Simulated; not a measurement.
# How the conductance of NiSi2/Si/NiSi2 changes with thickness, part 4 of 6

How fast does the current through NiSi2/Si/NiSi2 fall with each added layer? Both electrodes are NiSi2 fluorite(111); the barrier is Si diamond(111) (whole bilayers). In the first transport cell, after relaxation, the nearest pair of electrode and barrier is Si–Si at 2.36 Å, along the normal, at the lower face and Si–Si at 2.36 Å, along the normal, at the upper one. All share a net of side 3.84 Å, which strains the lower electrode by +0.0 % and the barrier by -0.7 %, against typed lattice constants near PBE's. The first steps treat the bulk electrodes alone.

PBE DFT, plane waves, PAW files (the session's first sound run).

So far, transmission at the Fermi level (a spin, zone mean): step 4 (the open system: T(E)) 0.100. Also channels of the lower lead: step 4 1.16.

## 5. Conductance on a fine mesh, atomic planes in the barrier 4, gap between the electrodes 8.68 Å

Level of this step: PBE DFT, plane waves, PAW files; ballistic transmission by layer matching between semi-infinite leads.

System of this step: NiSi2/Si/NiSi2. The cell holds 54 atoms: 38 Si and 16 Ni. Its edges and angles: a = 3.840 Å, b = 3.840 Å, c = 73.410 Å, α = 90.0°, β = 90.0°, γ = 120.0°. Regions: left electrode, 25 atoms (17 Si and 8 Ni); barrier, 4 atoms (4 Si); right electrode, 25 atoms (17 Si and 8 Ni). Vacuum lies along c.

The conductance needs T(E) within ten thermal energies of the Fermi level, on steps under 1.5 kT, and a finer mesh (24×24), since the current can rest on few wavevectors.

input.yaml

```yaml
crystal:
  lattice:
    - [3.84, 0.0, 0.0]
    - [-1.92, 3.3255375505, 0.0]
    - [0.0, 0.0, 73.4100094174]
  atoms:
    - { symbol: Si, position: [0.0, 0.0, 0.0953548441] }
    - { symbol: Si, position: [0.66666667, 0.33333333, 0.1166287451] }
    - { symbol: Ni, position: [0.0, 0.0, 0.1275334518] }
    - { symbol: Si, position: [0.33333333, 0.66666667, 0.1384381585] }
    - { symbol: Si, position: [0.0, 0.0, 0.1597120595] }
    - { symbol: Ni, position: [0.33333333, 0.66666667, 0.1706167662] }
    - { symbol: Si, position: [0.66666667, 0.33333333, 0.1815214729] }
    - { symbol: Si, position: [0.33333333, 0.66666667, 0.2027953739] }
    - { symbol: Ni, position: [0.66666667, 0.33333333, 0.2137000806] }
    - { symbol: Si, position: [0.0, 0.0, 0.2246047873] }
    - { symbol: Si, position: [0.66666667, 0.33333333, 0.2458786883] }
    - { symbol: Ni, position: [0.0, 0.0, 0.256783395] }
    - { symbol: Si, position: [0.33333333, 0.66666667, 0.2676881017] }
    - { symbol: Si, position: [0.0, 0.0, 0.2889620027] }
    - { symbol: Ni, position: [0.33333333, 0.66666667, 0.2998667094] }
    - { symbol: Si, position: [0.66666667, 0.33333333, 0.3107714161] }
    - { symbol: Si, position: [0.33333333, 0.66666667, 0.3320453171] }
    - { symbol: Ni, position: [0.66666667, 0.33333333, 0.3429500238] }
    - { symbol: Si, position: [0.0, 0.0, 0.3538547305] }
    - { symbol: Si, position: [0.66666667, 0.33333333, 0.3751286316] }
    - { symbol: Ni, position: [0.0, 0.0, 0.3860333382] }
    - { symbol: Si, position: [0.33333333, 0.66666667, 0.3969380449] }
    - { symbol: Si, position: [0.0, 0.0, 0.418211946] }
    - { symbol: Ni, position: [0.33333333, 0.66666667, 0.4291166526] }
    - { symbol: Si, position: [0.66666667, 0.33333333, 0.4408968084] }
    - { symbol: Si, position: [0.66666667, 0.33333333, 0.4730276117] }
    - { symbol: Si, position: [0.0, 0.0, 0.4838345489] }
    - { symbol: Si, position: [0.0, 0.0, 0.516165356] }
    - { symbol: Si, position: [0.33333333, 0.66666667, 0.5269723308] }
    - { symbol: Si, position: [0.33333333, 0.66666667, 0.5591031642] }
    - { symbol: Ni, position: [0.66666667, 0.33333333, 0.5708833474] }
    - { symbol: Si, position: [0.0, 0.0, 0.581788054] }
    - { symbol: Si, position: [0.66666667, 0.33333333, 0.6030619551] }
    - { symbol: Ni, position: [0.0, 0.0, 0.6139666618] }
    - { symbol: Si, position: [0.33333333, 0.66666667, 0.6248713684] }
    - { symbol: Si, position: [0.0, 0.0, 0.6461452695] }
    - { symbol: Ni, position: [0.33333333, 0.66666667, 0.6570499762] }
    - { symbol: Si, position: [0.66666667, 0.33333333, 0.6679546829] }
    - { symbol: Si, position: [0.33333333, 0.66666667, 0.6892285839] }
    - { symbol: Ni, position: [0.66666667, 0.33333333, 0.7001332906] }
    - { symbol: Si, position: [0.0, 0.0, 0.7110379973] }
    - { symbol: Si, position: [0.66666667, 0.33333333, 0.7323118983] }
    - { symbol: Ni, position: [0.0, 0.0, 0.743216605] }
    - { symbol: Si, position: [0.33333333, 0.66666667, 0.7541213117] }
    - { symbol: Si, position: [0.0, 0.0, 0.7753952127] }
    - { symbol: Ni, position: [0.33333333, 0.66666667, 0.7862999194] }
    - { symbol: Si, position: [0.66666667, 0.33333333, 0.7972046261] }
    - { symbol: Si, position: [0.33333333, 0.66666667, 0.8184785271] }
    - { symbol: Ni, position: [0.66666667, 0.33333333, 0.8293832338] }
    - { symbol: Si, position: [0.0, 0.0, 0.8402879405] }
    - { symbol: Si, position: [0.66666667, 0.33333333, 0.8615618415] }
    - { symbol: Ni, position: [0.0, 0.0, 0.8724665482] }
    - { symbol: Si, position: [0.33333333, 0.66666667, 0.8833712549] }
    - { symbol: Si, position: [0.0, 0.0, 0.9046451559] }
kpoints:
  mp_grid: { grid: [8, 8, 1] }
scf:
  occupations: { method: fermi_dirac, width: 0.1 }
  max_iter: 150
hamiltonian:
  xc: pbe
output:
  transmission:
    kmesh: [24, 24]
    e_range: [-0.26, 0.27]
    de: 0.0375
    leads: [[10, 13], [40, 43]]
```

The run is started by

```
dft run input.yaml --threads 8 --pin off --max-ram 24576MiB --backend cpu --events-out ev --progress --plain --runs-dir out
```

Numbers of over 12 decimals in the logs are rounded to 6 here.

The program printed:

```text
[...]
Crystal: 54 atoms, lattice volume = 937.451 Å³
Basis set: ecut = 420 eV, 18269 PW (Γ)
Bands: 274, of which v1, the nominal top of the filled ones, is band 220 counted from 1 (219 counted from 0)
Symmetry: 12 space group operations
[...]
k-points: 10 of 64
[...]
SCF iter   1: F=—  HF=-117610.470140 eV  |F-HF|=—  |Δ(HF+E_count)|=         —  Δρ=1.21e-2  dr2=1.51e1  ethr=1.77e-3  ⟨swp⟩=8.4  Hψ=13432  notcnv=0  defer=97
[...]
SCF iter  10: F=-117610.233859 eV  HF=-117610.233859 eV  |F-HF|=5.04e-8  |Δ(HF+E_count)|=   1.71e-7  Δρ=2.19e-6  dr2=6.38e-8  ethr=2.27e-11  ⟨swp⟩=17.3  Hψ=11747  notcnv=0
SCF 1 converged in 10 iterations: F = -117610.233859 eV  dr2 = 6.38e-8
[...]
transmission: 310 of 2989 steps passed
transmission: 604 of 2989 steps passed
[...]
transmission: 2989 of 2989 steps passed
SCF converged after 10 iterations
Free energy (F): -117610.233859 eV
[...]
Internal energy: -117609.732811 eV  (E = F + TS)
E sigma→0 (E₀):  -117609.983335 eV
Entropy (-TS):   -0.501048 eV (-9.279 meV/atom)
Fermi energy:    8.713659 eV
[...]
--- Band table (eV; the first three rows and the last of 10) ---
  k-point 0: bands = [... 216 lower, 9.7963, 9.9289, 9.9522, 9.9522, 9.9621, 9.9621, 10.0007, 10.1473, ... 50 higher]
  k-point 1: bands = [... 216 lower, 9.3655, 9.4674, 9.4926, 9.5423, 9.5570, 9.6042, 9.6195, 9.7038, ... 50 higher]
  k-point 2: bands = [... 216 lower, 8.5391, 8.5757, 8.6350, 8.7017, 8.7783, 8.8510, 8.8771, 8.9439, ... 50 higher]
  k-point 9: bands = [... 216 lower, 7.1143, 7.4041, 7.4041, 7.6553, 7.7829, 8.1306, 8.1306, 9.0926, ... 50 higher]
--- Transmission ---
  basis      : 109 plane waves across, 49 finite elements along
  points     : 61, standing for a mesh of 24 x 24
  filling    : by the input's occupations and mesh, since the crystals that have channels conduct as metals do. If one of these is a semiconductor, that mesh has misplaced its level
[...]
filled         : 20.9 meV under the level at which it is neutral
    channels       : 1.060764e0 a spin
    conductance    : 6.3065e14 S/m² at 300 K; may be off by some 0.0 % by where its bands' edges are placed, 5.6 % from the k-mesh, 1.1 % from the distance to neutral
    slowest decay  : 0.0357 /Å at (0.2083, 0.1667)
[...]
filled         : 20.9 meV under the level at which it is neutral
    channels       : 1.060764e0 a spin
[...]
slowest decay  : 0.0357 /Å at (0.2083, 0.1667)
  junction   : crystal 0 to crystal 1, 20.43 to 52.98 Å
    transmission   : 1.890014e-1 a spin
    conductance    : 1.1263e14 S/m² at 300 K (1.1887e14 on every other point, 1.1097e14 on every other energy)
    error estimate : 1.5 % from the energy spacing and 0.0 % from band edges of the leads and from resonances (wavevectors taken as independent; lower de), 15.2 % from the k-mesh, 10.7 % from the steps of its leads' Hamiltonians or their offsets (lay more layers), 0.1 % from the distance to neutral
    resistance     : 7.2928e-3 Ω µm² beyond half of each lead's own
```

Run time: 2.3 min. Hardware: 8 threads of Arm Neoverse V2, shared host; peak memory 10 GiB; 16 min of CPU time.

This step gave:

```yaml
free_energy: -117610.2339 eV
fermi_energy: 8.714 eV
transmission_at_the_fermi_level_a_spin_zone_mean: 0.1890
channels_of_the_lower_lead: 1.061
channels_of_the_upper_lead: 1.061
potential_step_in_the_lower_lead: 8.8 meV
ballistic_conductance_of_the_lower_lead: 6.31e14 S/m²
potential_step_in_the_upper_lead: 8.8 meV
ballistic_conductance_of_the_upper_lead: 6.31e14 S/m²
junction_conductance: 1.13e14 S/m²
error_estimates_by_source_in_the_log_s_order: 1.5, 0, 15.2, 10.7, 0.1 %
resistance_area_product_beyond_the_leads: 0.007293 Ω um²
```

One spin. Transmission, zone mean against energy, zero at the Fermi level:

| energy (eV) | transmission, zone mean |
| --- | --- |
| -0.260 | 0.152 |
| -0.223 | 0.163 |
| -0.185 | 0.167 |
| -0.147 | 0.169 |
| -0.110 | 0.170 |
| -0.072 | 0.175 |
| -0.035 | 0.189 |
| 0.003 | 0.189 |
| 0.040 | 0.179 |
| 0.077 | 0.183 |
| 0.115 | 0.204 |
| 0.152 | 0.193 |
| 0.190 | 0.206 |
| 0.228 | 0.195 |
| 0.265 | 0.206 |

One spin. Table of open channels, zone mean, lower lead = upper lead by energy, zero at the Fermi level:

| energy (eV) | open channels, zone mean, lower lead = upper lead |
| --- | --- |
| -0.260 | 0.842 |
| -0.223 | 0.852 |
| -0.185 | 0.915 |
| -0.147 | 0.946 |
| -0.110 | 1.01 |
| -0.072 | 1.03 |
| -0.035 | 1.03 |
| 0.003 | 1.06 |
| 0.040 | 1.06 |
| 0.077 | 1.08 |
| 0.115 | 1.13 |
| 0.152 | 1.15 |
| 0.190 | 1.19 |
| 0.228 | 1.26 |
| 0.265 | 1.28 |

Transmission over k1 and k2. At 0.0025 eV from the Fermi level.

Ten even steps from '0' (0.000) to '9' (0.985):
```
000000000000000000000000
000000000000000000000000
000009100190000000000000
000027311137200000000000
000978521125879000000000
000135614341653100000000
000012146006412100000000
000011466505664110000000
000111305499450311100000
000932400999990042390000
000075165990099561570000
000028646490009464682000
000007516599009956157000
000009324009999900423900
000000111305499450311100
000000001146650566411000
000000000121460064121000
000000000135614341653100
000000000097852112587900
000000000000273111372000
000000000000009100190000
000000000000000000000000
000000000000000000000000
000000000000000000000000
```
Columns: k1 (b1) from -0.5 to 0.458; rows upwards: k2 (b2) from -0.5 to 0.458.

G = 1.1e14 S/m² (1/G = 0.00888 Ω µm²). The largest error estimate is 15 %, from the mesh across the current. In the worse lead the potential repeats within 8.8 meV, which the program lets pass, though it still puts 11 % of error on the junction's conductance through them. By hand, Landauer's formula with T at one energy: G = (e²/h) ΣT / A = 3.874e-5 S × 0.378 / 12.77 Å² = 1.1e14 S/m², with T summed over both spins. The printed value averages T over the Fermi window and is 0.98 times this.

## 6. Conductance, 56 atoms

System of this step: NiSi2/Si/NiSi2. The cell holds 56 atoms: 40 Si and 16 Ni. Its edges and angles: a = 3.840 Å, b = 3.840 Å, c = 76.585 Å, α = 90.0°, β = 90.0°, γ = 120.0°. Regions: left electrode, 25 atoms (17 Si and 8 Ni); barrier, 6 atoms (6 Si); right electrode, 25 atoms (17 Si and 8 Ni). Vacuum lies along c.

Barrier layers are added or taken out in the middle, and the relaxed faces stay.

input.yaml

```yaml
crystal:
  lattice:
    - [3.84, 0.0, 0.0]
    - [-1.92, 3.3255375505, 0.0]
    - [0.0, 0.0, 76.584780658]
  atoms:
    - { symbol: Si, position: [0.0, 0.0, 0.0914019723] }
    - { symbol: Si, position: [0.66666667, 0.33333333, 0.1117939779] }
    - { symbol: Ni, position: [0.0, 0.0, 0.1222466372] }
    - { symbol: Si, position: [0.33333333, 0.66666667, 0.1326992965] }
    - { symbol: Si, position: [0.0, 0.0, 0.1530913021] }
    - { symbol: Ni, position: [0.33333333, 0.66666667, 0.1635439614] }
    - { symbol: Si, position: [0.66666667, 0.33333333, 0.1739966207] }
    - { symbol: Si, position: [0.33333333, 0.66666667, 0.1943886263] }
    - { symbol: Ni, position: [0.66666667, 0.33333333, 0.2048412856] }
    - { symbol: Si, position: [0.0, 0.0, 0.2152939449] }
    - { symbol: Si, position: [0.66666667, 0.33333333, 0.2356859505] }
    - { symbol: Ni, position: [0.0, 0.0, 0.2461386098] }
    - { symbol: Si, position: [0.33333333, 0.66666667, 0.2565912691] }
    - { symbol: Si, position: [0.0, 0.0, 0.2769832747] }
    - { symbol: Ni, position: [0.33333333, 0.66666667, 0.287435934] }
    - { symbol: Si, position: [0.66666667, 0.33333333, 0.2978885934] }
    - { symbol: Si, position: [0.33333333, 0.66666667, 0.318280599] }
    - { symbol: Ni, position: [0.66666667, 0.33333333, 0.3287332583] }
    - { symbol: Si, position: [0.0, 0.0, 0.3391859176] }
    - { symbol: Si, position: [0.66666667, 0.33333333, 0.3595779232] }
    - { symbol: Ni, position: [0.0, 0.0, 0.3700305825] }
    - { symbol: Si, position: [0.33333333, 0.66666667, 0.3804832418] }
    - { symbol: Si, position: [0.0, 0.0, 0.4008752474] }
    - { symbol: Ni, position: [0.33333333, 0.66666667, 0.4113279067] }
    - { symbol: Si, position: [0.66666667, 0.33333333, 0.4226197239] }
    - { symbol: Si, position: [0.66666667, 0.33333333, 0.4534185661] }
    - { symbol: Si, position: [0.0, 0.0, 0.4637775089] }
    - { symbol: Si, position: [0.0, 0.0, 0.4947680638] }
    - { symbol: Si, position: [0.33333333, 0.66666667, 0.5052318486] }
    - { symbol: Si, position: [0.33333333, 0.66666667, 0.5362223999] }
    - { symbol: Si, position: [0.66666667, 0.33333333, 0.5465813788] }
    - { symbol: Si, position: [0.66666667, 0.33333333, 0.5773802498] }
    - { symbol: Ni, position: [0.0, 0.0, 0.5886720933] }
    - { symbol: Si, position: [0.33333333, 0.66666667, 0.5991247526] }
    - { symbol: Si, position: [0.0, 0.0, 0.6195167582] }
    - { symbol: Ni, position: [0.33333333, 0.66666667, 0.6299694175] }
    - { symbol: Si, position: [0.66666667, 0.33333333, 0.6404220768] }
    - { symbol: Si, position: [0.33333333, 0.66666667, 0.6608140824] }
    - { symbol: Ni, position: [0.66666667, 0.33333333, 0.6712667417] }
    - { symbol: Si, position: [0.0, 0.0, 0.681719401] }
    - { symbol: Si, position: [0.66666667, 0.33333333, 0.7021114066] }
    - { symbol: Ni, position: [0.0, 0.0, 0.712564066] }
    - { symbol: Si, position: [0.33333333, 0.66666667, 0.7230167253] }
    - { symbol: Si, position: [0.0, 0.0, 0.7434087309] }
    - { symbol: Ni, position: [0.33333333, 0.66666667, 0.7538613902] }
    - { symbol: Si, position: [0.66666667, 0.33333333, 0.7643140495] }
    - { symbol: Si, position: [0.33333333, 0.66666667, 0.7847060551] }
    - { symbol: Ni, position: [0.66666667, 0.33333333, 0.7951587144] }
    - { symbol: Si, position: [0.0, 0.0, 0.8056113737] }
    - { symbol: Si, position: [0.66666667, 0.33333333, 0.8260033793] }
    - { symbol: Ni, position: [0.0, 0.0, 0.8364560386] }
    - { symbol: Si, position: [0.33333333, 0.66666667, 0.8469086979] }
    - { symbol: Si, position: [0.0, 0.0, 0.8673007035] }
    - { symbol: Ni, position: [0.33333333, 0.66666667, 0.8777533628] }
    - { symbol: Si, position: [0.66666667, 0.33333333, 0.8882060221] }
    - { symbol: Si, position: [0.33333333, 0.66666667, 0.9085980277] }
kpoints:
  mp_grid: { grid: [8, 8, 1] }
scf:
  occupations: { method: fermi_dirac, width: 0.1 }
  max_iter: 150
hamiltonian:
  xc: pbe
output:
  transmission:
    kmesh: [24, 24]
    e_range: [-0.26, 0.27]
    de: 0.0375
    leads: [[10, 13], [42, 45]]
```

The program printed:

```text
[...]
Crystal: 56 atoms, lattice volume = 977.993 Å³
Basis set: ecut = 420 eV, 19059 PW (Γ)
Bands: 280, of which v1, the nominal top of the filled ones, is band 224 counted from 1 (223 counted from 0)
Symmetry: 12 space group operations
[...]
k-points: 10 of 64
[...]
SCF iter   1: F=—  HF=-118882.086469 eV  |F-HF|=—  |Δ(HF+E_count)|=         —  Δρ=1.20e-2  dr2=1.63e1  ethr=1.77e-3  ⟨swp⟩=8.4  Hψ=13832  notcnv=0  defer=114
[...]
SCF iter  11: F=-118881.843615 eV  HF=-118881.843615 eV  |F-HF|=6.57e-8  |Δ(HF+E_count)|=  4.37e-10  Δρ=1.83e-6  dr2=7.51e-8  ethr=2.23e-11  ⟨swp⟩=16.8  Hψ=12972  notcnv=0
SCF 1 converged in 11 iterations: F = -118881.843615 eV  dr2 = 7.51e-8
[...]
transmission: 356 of 3538 steps passed
transmission: 712 of 3538 steps passed
[...]
transmission: 3538 of 3538 steps passed
SCF converged after 11 iterations
Free energy (F): -118881.843615 eV
[...]
Internal energy: -118881.334466 eV  (E = F + TS)
E sigma→0 (E₀):  -118881.589040 eV
Entropy (-TS):   -0.509148 eV (-9.092 meV/atom)
Fermi energy:    8.614815 eV
[...]
--- Band table (eV; the first three rows and the last of 10) ---
  k-point 0: bands = [... 220 lower, 9.6934, 9.8374, 9.8552, 9.8552, 9.8592, 9.8592, 9.8856, 10.0449, ... 52 higher]
  k-point 1: bands = [... 220 lower, 9.2586, 9.3668, 9.3889, 9.4467, 9.4521, 9.5053, 9.5196, 9.6121, ... 52 higher]
  k-point 2: bands = [... 220 lower, 8.4341, 8.4952, 8.5275, 8.6155, 8.6664, 8.7575, 8.7671, 8.8554, ... 52 higher]
  k-point 9: bands = [... 220 lower, 6.9692, 7.3056, 7.3056, 7.5572, 7.6670, 8.0320, 8.0320, 8.9950, ... 52 higher]
--- Transmission ---
  basis      : 109 plane waves across, 58 finite elements along
  points     : 61, standing for a mesh of 24 x 24
[...]
filled         : 20.4 meV under the level at which it is neutral
    channels       : 1.060764e0 a spin
[...]
slowest decay  : 0.0361 /Å at (0.2083, 0.1667)
[...]
filled         : 20.4 meV under the level at which it is neutral
    channels       : 1.060764e0 a spin
[...]
slowest decay  : 0.0361 /Å at (0.2083, 0.1667)
  junction   : crystal 0 to crystal 1, 20.43 to 56.15 Å
    transmission   : 1.185796e-1 a spin
[...]
resistance     : 1.2101e-2 Ω µm² beyond half of each lead's own
```

Elapsed: 3.1 min, on 8 threads; peak memory 11 GiB.

This step gave:

```
free energy                                         : -118881.8436 eV
Fermi energy                                        : 8.615 eV
transmission at the Fermi level (a spin, zone mean) : 0.1186
potential step in the lower lead                    : 9 meV
potential step in the upper lead                    : 9 meV
junction conductance                                : 7.31e13 S/m²
error estimates by source, in the log's order       : 1.1, 0, 25.9, 12.7, 3.9 %
resistance-area product beyond the leads            : 0.01210 Ω um²
```

One spin. Transmission, zone mean against energy, zero at the Fermi level:

| energy (eV) | transmission, zone mean |
| --- | --- |
| -0.260 | 0.0998 |
| -0.223 | 0.112 |
| -0.185 | 0.123 |
| -0.147 | 0.119 |
| -0.110 | 0.121 |
| -0.072 | 0.132 |
| -0.035 | 0.139 |
| 0.003 | 0.119 |
| 0.040 | 0.108 |
| 0.077 | 0.0989 |
| 0.115 | 0.102 |
| 0.152 | 0.115 |
| 0.190 | 0.112 |
| 0.228 | 0.116 |
| 0.265 | 0.119 |

One spin. The open channels, zone mean, lower lead = upper lead by energy, zero at the Fermi level:

| energy (eV) | open channels, zone mean, lower lead = upper lead |
| --- | --- |
| -0.260 | 0.842 |
| -0.223 | 0.852 |
| -0.185 | 0.915 |
| -0.147 | 0.967 |
| -0.110 | 1.01 |
| -0.072 | 1.03 |
| -0.035 | 1.03 |
| 0.003 | 1.06 |
| 0.040 | 1.06 |
| 0.077 | 1.08 |
| 0.115 | 1.13 |
| 0.152 | 1.15 |
| 0.190 | 1.19 |
| 0.228 | 1.26 |
| 0.265 | 1.28 |

Transmission over k1 and k2. At 0.0025 eV from the Fermi level.

Ten even steps from '0' (0.000) to '9' (0.983):
```
000000000000000000000000
000000000000000000000000
000000300300000000000000
000009100019000000000000
000099210012990000000000
000312202120221300000000
000001022002201000000000
000000223202322000000000
000300102266220100300000
000011200699960021100000
000092022690096220290000
000009223290009232290000
000009202269009622029000
000000112006999600211000
000000300102266220100300
000000000022320232200000
000000000010220022010000
000000000312202120221300
000000000009921001299000
000000000000091000190000
000000000000000300300000
000000000000000000000000
000000000000000000000000
000000000000000000000000
```
Columns: k1 (b1) from -0.5 to 0.458; rows upwards: k2 (b2) from -0.5 to 0.458.

G = 7.3e13 S/m² (1/G = 0.0137 Ω µm²), 0.65 times the step before of this kind. The largest error estimate is 26 %, from the mesh across the current. In the worse lead the potential repeats within 9 meV, which the program lets pass, though it still puts 13 % of error on the junction's conductance through them.

(Part 4 of 6 ends here.)

[Logs are printed without paths, hosts, clocks, repeated set-up lines and the standing remarks that a program may print on its own settings, such as how far it seeks lower states.]

[Hosts, paths, dates, database ids (printed as entryN), source tags and the programs' standing remarks are cut or masked in the printed files.]
